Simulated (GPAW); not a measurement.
# Mo2C(OH)2 MXene monolayer: dipole along the normal against field, fitted and tested on a withheld row

System: Mo2C(OH)2 MXene monolayer, 2 H, 2 O, 2 Mo and 1 C in the cell. Cell as run: a = 3.253, b = 3.253, c = 20.500 Å, angles 90.0, 90.0, 120.0°, 7 atoms. From the study “Mo2C(OH)2 MXene monolayer in an electric field”.

Method: GPAW, PAW setups; layer in a repeated cell with vacuum, relaxation of atoms and in-plane cell; induced dipole against applied field (GPAW 26.7.0). Settings shared by all rows: cutoff 500 eV. The layer's cell and atoms come from the relaxation; spin-orbit coupling and temperature are left out.

The table, with one value held back:

```
field (V/Å)  dipole along the normal (e·Å)
       -0.2                        -0.1307
       -0.1                        -0.0655
      -0.05                              ?
          0                        -0.0001
       0.05                         0.0328
        0.1                         0.0655
        0.2                         0.1307
        0.3                         0.1955
```

Q: What dipole along the normal should the row at field = -0.05 V/Å hold? Fit a suitable law to the other rows.

**Law.** In a weak field the induced dipole is proportional to the field, so the points should lie on a straight line whose intercept is the permanent dipole. In symbols, p = c0 + c1 F, with dipole along the normal in e·Å.

**Fit.** Least squares on 7 rows: the means are 0.05 for F and 0.0326 for the value; the sums about the means are Sxx = 0.175 and Sxy = 0.11426. So c1 = Sxy/Sxx = 0.652914 and c0 = 0.0326 − c1 × 0.05 = -4.5714e-5.

```
field (V/Å)  computed       fit  computed − fit
       -0.2   -0.1307  -0.13063        -0.00007
       -0.1   -0.0655  -0.06534        -0.00016
          0   -0.0001  -0.00005        -0.00005
       0.05    0.0328   0.03260         0.00020
        0.1    0.0655   0.06525         0.00025
        0.2    0.1307   0.13054         0.00016
        0.3    0.1955   0.19583        -0.00033
```

The slope, 0.653 e Å²/V, is the response of the cell; times 14.40 eV Å it is a polarisability volume α of 9.4 Å³. Over the cell's area of 9.165 Å², 4πα/A = 12.9 Å, which in a slab model is d (1 − 1/ε).

**Prediction.** At field = -0.05 V/Å the law predicts -0.03269 e·Å. The computed value is -0.0328 e·Å, 0.00011 below the prediction. The row lies between fitted rows, so this is an interpolation. The miss is smaller than the rms residual of the fit, 0.00020.

Measured cost of this study's runs, whether or not they are used above (GPAW, whole script, PBE, Mo2H2CO2, 7 atoms, k-mesh 12×12, cutoff 500 eV): 8 runs, 1.8 to 8.3 min each, on 1 thread of Arm Neoverse V1, shared host.

[Logs are printed without paths, hosts, clocks, repeated set-up lines and the standing remarks that a program may print on its own settings, such as how far it seeks lower states.]

[Hosts, paths, dates, database ids (printed as entryN), source tags and the programs' standing remarks are cut or masked in the printed files.]
